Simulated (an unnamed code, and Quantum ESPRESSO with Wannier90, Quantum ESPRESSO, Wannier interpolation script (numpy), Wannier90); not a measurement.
## Do two codes agree on the Hall response of 1T MoFCl monolayer?

The same cell of 1T MoFCl monolayer goes through two programs. Which numbers are robust?

Method: PBE with U = 2 eV on Mo, plane waves, spinors with spin–orbit coupling; Wannier interpolation on the unnamed code's states, and Quantum ESPRESSO with Wannier90.

### 1. Starting point

The cell holds 3 atoms: 1 Mo, 1 F and 1 Cl. Its edges and angles: a = 3.204 Å, b = 3.204 Å, c = 15.620 Å, α = 90.0°, β = 90.0°, γ = 120.0°. own sheet built from covalent radii, 13 A of vacuum; start for a relaxation. Vacuum lies along c.

 

### 2. Coarse relaxation

The built sheet is only a guess, so atoms and in-plane cell are relaxed first, cheaply: no spin–orbit coupling and a coarse mesh. The height of the cell is held.

Input file input.yaml:

```yaml
crystal:
  lattice:
    - [3.20362, 0.0, 0.0]
    - [-1.60181, 2.774416, 0.0]
    - [0.0, 0.0, 15.62]
  atoms:
    - { symbol: Mo, position: [0.0, 0.0, 0.51644213], spin: 2.0 }
    - { symbol: F, position: [0.33333333, 0.66666667, 0.57563032] }
    - { symbol: Cl, position: [0.66666667, 0.33333333, 0.40792755] }
magnetization:
  spin_polarized: true
kpoints:
  mp_grid: { grid: [6, 6, 1] }
scf:
  occupations: { method: fermi_dirac, width: 0.05 }
  max_iter: 100
hamiltonian:
  xc: pbe
  hubbard: { sites: [{ species: Mo, l: d, u_eff: 2.0 }] }
relax:
  adjacent_minimum: "off"
  f_tol: 0.05
  max_steps: 40
  cell: { fix: [c, alpha, beta] }
```

On the command line:

```bash
$ dft run input.yaml --threads 4 --pin off --max-ram 10240MiB --backend cpu --events-out ev --progress --plain --runs-dir out
```

Numbers of over 12 decimals in the logs are rounded to 6 here.

The program printed:

```text
Mo: projections on atomic orbitals take those of the free atom [Ar 3d10] 4s2 4p6 4d5 5s1, of charge +0.00 (hamiltonian.pseudopotentials.projection_atoms); the dataset's partial waves leave at most 6.0e-6 of an orbital's norm unspanned inside its sphere
[...]
cell:  # Å, volume = 154.5507 Å³
    - [3.380101, 1.3062221991223183e-17, 0]
    - [-1.690050, 2.927253, 0]
    - [0, 0, 15.62]
  atoms:
    - { symbol: Mo, position: [3.0870225222646997e-18, 0, 0.507888] }
    - { symbol: F, position: [0.333333, 0.666667, 0.581038] }
    - { symbol: Cl, position: [0.666667, 0.333333, 0.411074] }
[key lines of the parts left out:]
SCF converged after 9 iterations
Magnetization: 2.0000 μB (15.0000 up, 13.0000 down)
Free energy (F): -6841.862119 eV
Fermi energy:    0.891313 eV
P = ⅓ Tr σ = 0.0295 GPa (0.295 kbar)
```

The job ended after 12 s (4 threads of Arm Neoverse V1, shared host; peak memory 0.46 GiB).

Step by step:

```
step  energy less that of the first step (eV)  largest force component (eV/Å)  pressure (GPa)  volume (Å³)
   1                                   0.0000                          2.8692            4.97       138.83
   2                                  -0.4401                          1.1291            0.88       145.90
   3                                  -0.4980                          0.2873            0.19       148.08
   4                                  -0.5051                          0.0154            0.06       150.71
   5                                  -0.5052                          0.0096           -0.03       152.34
  6*                                  -0.5204                          0.0076            0.14       152.34
   7                                  -0.5210                          0.0028            0.03       154.55
  8*                                  -0.5222                          0.0026            0.03       154.55
```

Relaxation steps marked * repeat the geometry before them on a plane-wave basis chosen anew for their cell, so energy and pressure can jump there.

Forces are held to the 6 operations that the run works with; a distortion that breaks them can't arise in this run.

```csv
cell as run,before,after,change
a (Å),3.204,3.380,+5.5 %
b (Å),3.204,3.380,+5.5 %
```

The atoms that moved most (Å, along periodic axes as changes of fractional coordinates times the final cell, across vacuum about the mean position):

```csv
atom,dx,dy,dz,length
Mo1,0.000,0.000,-0.134,0.134
F2,0.000,0.000,0.084,0.084
Cl3,0.000,0.000,0.049,0.049
```

Final coordinates:

```cif
data_structure
_symmetry_space_group_name_H-M 'P 1'
_symmetry_Int_Tables_number 1
_cell_length_a 3.3801
_cell_length_b 3.3801
_cell_length_c 15.6200
_cell_angle_alpha 90.000
_cell_angle_beta 90.000
_cell_angle_gamma 120.000
_cell_volume 154.55
loop_
_atom_site_label
_atom_site_type_symbol
_atom_site_fract_x
_atom_site_fract_y
_atom_site_fract_z
_atom_site_occupancy
Mo1 Mo 0.00000 0.00000 0.50789 1
F2 F 0.33333 0.66667 0.58104 1
Cl3 Cl 0.66667 0.33333 0.41107 1
```

### 3. Relaxation

A finer mesh and a tighter force limit carry the relaxation on; a new start also renews the basis for the changed cell.

input.yaml, the sections that differ from step 2:

```yaml
crystal:
  lattice:
    - [3.3801008787, 0.0, 0.0]
    - [-1.6900504394, 2.9272532283, 0.0]
    - [0.0, 0.0, 15.62]
  atoms:
    - { symbol: Mo, position: [0.0, 0.0, 0.507887903], spin: 2.0 }
    - { symbol: F, position: [0.3333333333, 0.6666666667, 0.581038347] }
    - { symbol: Cl, position: [0.6666666667, 0.3333333333, 0.4110737499] }
kpoints:
  mp_grid: { grid: [8, 8, 1] }
relax:
  adjacent_minimum: "off"
  f_tol: 0.01
  max_steps: 60
  cell: { fix: [c, alpha, beta] }
# magnetization, scf, hamiltonian: as in step 2
```

The program printed:

```text
[...]
Crystal: 3 atoms, lattice volume = 154.551 Å³
Basis set: ecut = 420 eV, 3029 PW (Γ), exchange–correlation on 48×48×216 points (8 copies of the dense FFT grid, shifted against one another)
Bands: 19, of which v1, the nominal top of the filled ones, is band 14 counted from 1 (13 counted from 0)
Symmetry: 6 space group operations
[...]
Occupation matrices written to <dir>
--- Relaxed structure (2 steps of the walk, 2 accepted, 1 SCFs on fresh bases) ---
[...]
cell:  # Å, volume = 155.0349 Å³
    - [3.385392, 2.8912736439734412e-11, 0]
    - [-1.692696, 2.931835, 0]
    - [0, 0, 15.62]
  atoms:
    - { symbol: Mo, position: [0, 0, 0.508014] }
    - { symbol: F, position: [0.333333, 0.666667, 0.580738] }
    - { symbol: Cl, position: [0.666667, 0.333333, 0.411248] }
[key lines of the parts left out:]
SCF converged after 8 iterations
Magnetization: 2.0000 μB (15.0000 up, 13.0000 down)
Free energy (F): -6841.855160 eV
Fermi energy:    0.775082 eV
P = ⅓ Tr σ = 0.0193 GPa (0.193 kbar)
```

It took 6.7 s on 4 threads; peak memory 0.47 GiB.

Relaxation path:

| step | energy less that of the first step (eV) | largest force component (eV/Å) | pressure (GPa) | volume (Å³) |
| --- | --- | --- | --- | --- |
| 1 | 0.0000 | 0.0403 | 0.05 | 154.55 |
| 2 | 0.0000 | 0.0014 | 0.02 | 155.03 |
| 3* | -0.0003 | 0.0014 | 0.02 | 155.03 |

Relaxation steps marked * repeat the geometry before them on a plane-wave basis chosen anew for their cell, so energy and pressure can jump there.

Forces are held to the 6 operations that the run works with; a distortion that breaks them can't arise in this run.

```csv
cell as run,before,after,change
a (Å),3.380,3.385,+0.2 %
b (Å),3.380,3.385,+0.2 %
```

The relaxed structure:

```
Mo F Cl
1.0
     3.38539    0.00000    0.00000
    -1.69270    2.93184    0.00000
     0.00000    0.00000   15.62000
Mo F Cl
1 1 1
Cartesian
  0.0000 0.0000 7.9352
  0.0000 1.9546 9.0711
  1.6927 0.9773 6.4237
```

The relaxations use PAW potentials, the runs below norm-conserving ones.

### 4. The state with spin–orbit coupling, the unnamed code

Without spin–orbit coupling the anomalous Hall conductivity of a collinear magnet vanishes, so the run uses two-component states. It also sets the energy scale for the windows of the Wannier step. With the coupling on, the direction of the moments lowers the symmetry and decides which components may be finite. A path through the zone is solved too, as a test for the model.

Starting order: parallel moments, majority spin along (0.00, 0.00, 1.00).

Input file input.yaml:

```yaml
crystal:
  lattice:
    - [3.3853918227, 0.0, 0.0]
    - [-1.6926959114, 2.9318353202, 0.0]
    - [0.0, 0.0, 15.62]
  atoms:
    - { symbol: Mo, position: [0.0, 0.0, 0.5080140776], spin: 2.0, spin_axis: [0.0, 0.0, 1.0] }
    - { symbol: F, position: [0.3333333333, 0.6666666667, 0.5807380196] }
    - { symbol: Cl, position: [0.6666666667, 0.3333333333, 0.4112479027] }
kpoints:
  mp_grid: { grid: [7, 7, 1] }
  band_path:
    path:
      - [0.0, 0.0, 0.0]
      - [0.5, 0.0, 0.0]
      - [0.3333333333, 0.3333333333, 0.0]
      - [0.0, 0.0, 0.0]
    npoints: 15
scf:
  occupations: { method: fermi_dirac, width: 0.05 }
  n_extra_bands: 10
  max_iter: 120
hamiltonian:
  xc: pbe
  pseudopotentials: { kind: nc_fr }
  hubbard: { sites: [{ species: Mo, l: d, u_eff: 2.0 }] }
magnetization:
  noncollinear: true
  spin_orbit: true
basis:
  ecutwfc: 910.0
output:
  write_bands: true
  eigenvalues: true
checkpoint:
  write: ck
```

The program printed:

```text
Warning: basis.ecutwfc = 910 eV is below the records' recommended 1142.878222 eV, and the density's cutoff is lower with it unless basis.ecutrho_ratio is high enough to keep the records' density cutoff: compare with a run at a higher cutoff
[...]
Crystal: 3 atoms, lattice volume = 155.035 Å³
Basis set: ecut = 910 eV, 9659 PW (Γ)
[...]
k-point 0: bands = [... 24 lower, -1.5924, -1.5924, -1.4726, 0.0797, 1.2751, 1.5083, 2.0982, 2.2345, ... 6 higher]
  k-point 1: bands = [... 24 lower, -1.7304, -1.3056, -1.2460, 0.1205, 1.3390, 1.6861, 1.8838, 2.2976, ... 6 higher]
  k-point 2: bands = [... 24 lower, -2.0832, -0.8582, -0.7340, -0.0041, 1.6911, 1.9510, 2.2059, 2.4618, ... 6 higher]
  k-point 11: bands = [... 24 lower, -1.4613, -1.0979, -0.3506, 0.8278, 1.5452, 1.9689, 2.5353, 2.7107, ... 6 higher]
Occupation matrices written to <dir>
[key lines of the parts left out:]
SCF converged after 24 iterations
Magnetization: |M| = 2.0094 μB,  M = (-0.0000, +0.0000, +2.0094) μB
Free energy (F): -3027.763298 eV
Fermi energy:    1.035007 eV
```

The job ended after 69 s (4 threads; peak memory 2.1 GiB; 4.4 min of CPU time).

Read from the output:

* Fermi energy: 1.035 eV
* gap, the smaller of mesh and path: 0.447 eV
* magnetization: 2.009 μB

The run ends ferromagnetic, in the typed pattern.

The cutoff lies under the one recommended for these potentials, to save time; total energies need not be converged at it.

### 5. Topological invariants

The run restarts from the converged density, follows the filled states over planes of the zone, and reads parities where the symmetry of the state allows it.

input.yaml, the sections that differ from step 4:

```yaml
kpoints:
  mp_grid: { grid: [7, 7, 1] }
checkpoint:
  read: ck
output:
  topological_invariants: true
# crystal, scf, hamiltonian, magnetization, basis: as in step 4
```

The program printed:

```text
[...]
Crystal: 3 atoms, lattice volume = 155.035 Å³
Basis set: ecut = 910 eV, 9659 PW (Γ)
Bands: 38, of which v1, the nominal top of the filled ones, is band 28 counted from 1 (27 counted from 0)
Symmetry: 3 space group operations + 3 with time reversal
[...]
k-points: 12 of 49 (time reversal used)
[...]
the run has no time-reversal symmetry; each plane has a Chern number C
  bands 28 and 29 are separated throughout the plane, as estimated from the states at the SCF's k-points
  smallest direct gap kept (no minimum is searched for): 0.5910 eV, known to 1.5e-3 eV, at k = (0.6681, 0.6681, 0.0000) in reciprocal vectors
  plane       C
  k3 = 0      0
[key lines of the parts left out:]
Converged-ψ floor refinement (derivative, response, wavefunction or occupation consumer): ⟨swp⟩=9.6  Hψ=2333  notcnv=0
SCF converged after 3 iterations
Magnetization: |M| = 2.0094 μB,  M = (-0.0000, +0.0000, +2.0094) μB
Free energy (F): -3027.763298 eV
Fermi energy:    1.034965 eV
```

It took 60 s on 4 threads; peak memory 1.8 GiB; 3.7 min of CPU time.

Planes of the zone:

| normal | place | result |
| --- | --- | --- |
| b3 | centre | Chern number 0 |

All planes carry Chern number 0, so the filled bands give no quantised Hall current.

### 6. Overlaps and projections

Hall sums need up to millions of k-points, far too many to solve directly. Wannier functions carry the Hamiltonian from a coarse mesh to any point. States in the frozen window are kept exactly on the mesh, and the wide outer window gives the s and p orbitals states to project on.

Trial orbitals: Mo 5s, Mo 4d, F 2s, F 2p, Cl 3s and Cl 3p (28 spinor functions). The windows are counted from the Fermi energy of the run before: outer to 11.1 eV above it, frozen to 1.6 eV.

Edit input.yaml of step 5 so:

```diff
@@ -26,3 +26,14 @@
   read: ck
+  post_process_only: true
 output:
-  topological_invariants: true
+  wannier:
+    kmesh: [5, 5, 1]
+    projections:
+      - { species: Mo, l: s, shell: 5 }
+      - { species: Mo, l: d, shell: 4 }
+      - { species: F, l: s, shell: 2 }
+      - { species: F, l: p, shell: 2 }
+      - { species: Cl, l: s, shell: 3 }
+      - { species: Cl, l: p, shell: 3 }
+    seedname: w
+    disentanglement: { window: [-24.54, 12.1], frozen_window: [-24.54, 2.61] }
```

The program printed:

```text
[...]
davidson cushion auto → off  (block headroom 10 ≥ Hubbard manifold empty extent 5; pin scf.eigensolver.cushion to override)
Crystal: 3 atoms, lattice volume = 155.035 Å³
Basis set: ecut = 910 eV, 9659 PW (Γ)
Bands: 38, of which v1, the nominal top of the filled ones, is band 28 counted from 1 (27 counted from 0)
Symmetry: 3 space group operations + 3 with time reversal
[...]
--- Band table (eV; the first three rows and the last of 12) ---
  k-point 0: bands = [... 24 lower, -1.5924, -1.5924, -1.4726, 0.0797, 1.2751, 1.5083, 2.0982, 2.2345, ... 6 higher]
  k-point 1: bands = [... 24 lower, -1.7304, -1.3056, -1.2460, 0.1205, 1.3390, 1.6861, 1.8838, 2.2976, ... 6 higher]
  k-point 2: bands = [... 24 lower, -2.0832, -0.8582, -0.7340, -0.0041, 1.6911, 1.9510, 2.2059, 2.4618, ... 6 higher]
  k-point 11: bands = [... 24 lower, -1.4613, -1.0979, -0.3506, 0.8278, 1.5452, 1.9689, 2.5353, 2.7107, ... 6 higher]
[key lines of the parts left out:]
Magnetization: |M| = 2.0094 μB,  M = (-0.0000, -0.0000, +2.0094) μB
Free energy (F): -3027.763298 eV
Fermi energy:    1.035007 eV
```

It took 55 s on 4 threads; peak memory 1.6 GiB.

The run warns that some states missed the solver's threshold; the test on the path below shows whether that reached the model.

The run wrote the overlaps, projections and energies for the next step.

(Continued in part 2 of 3.)

[Logs and program files are shortened in this print: banners, set-up blocks, solver, clock and traceback lines can be left out without a mark of their own.]

[Logs are printed without paths, hosts, clocks, repeated set-up lines and the standing remarks that a program may print on its own settings, such as how far it seeks lower states.]

[Hosts, paths, dates, database ids (printed as entryN), source tags and the programs' standing remarks are cut or masked in the printed files.]

[Where a cell is said to come from a database of computed structures, the database is the Materials Project.]

[Lattice constants of own cells that a recipe calls measured were typed without a cited source.]

[This study's Quantum ESPRESSO runs used version 7.5.]
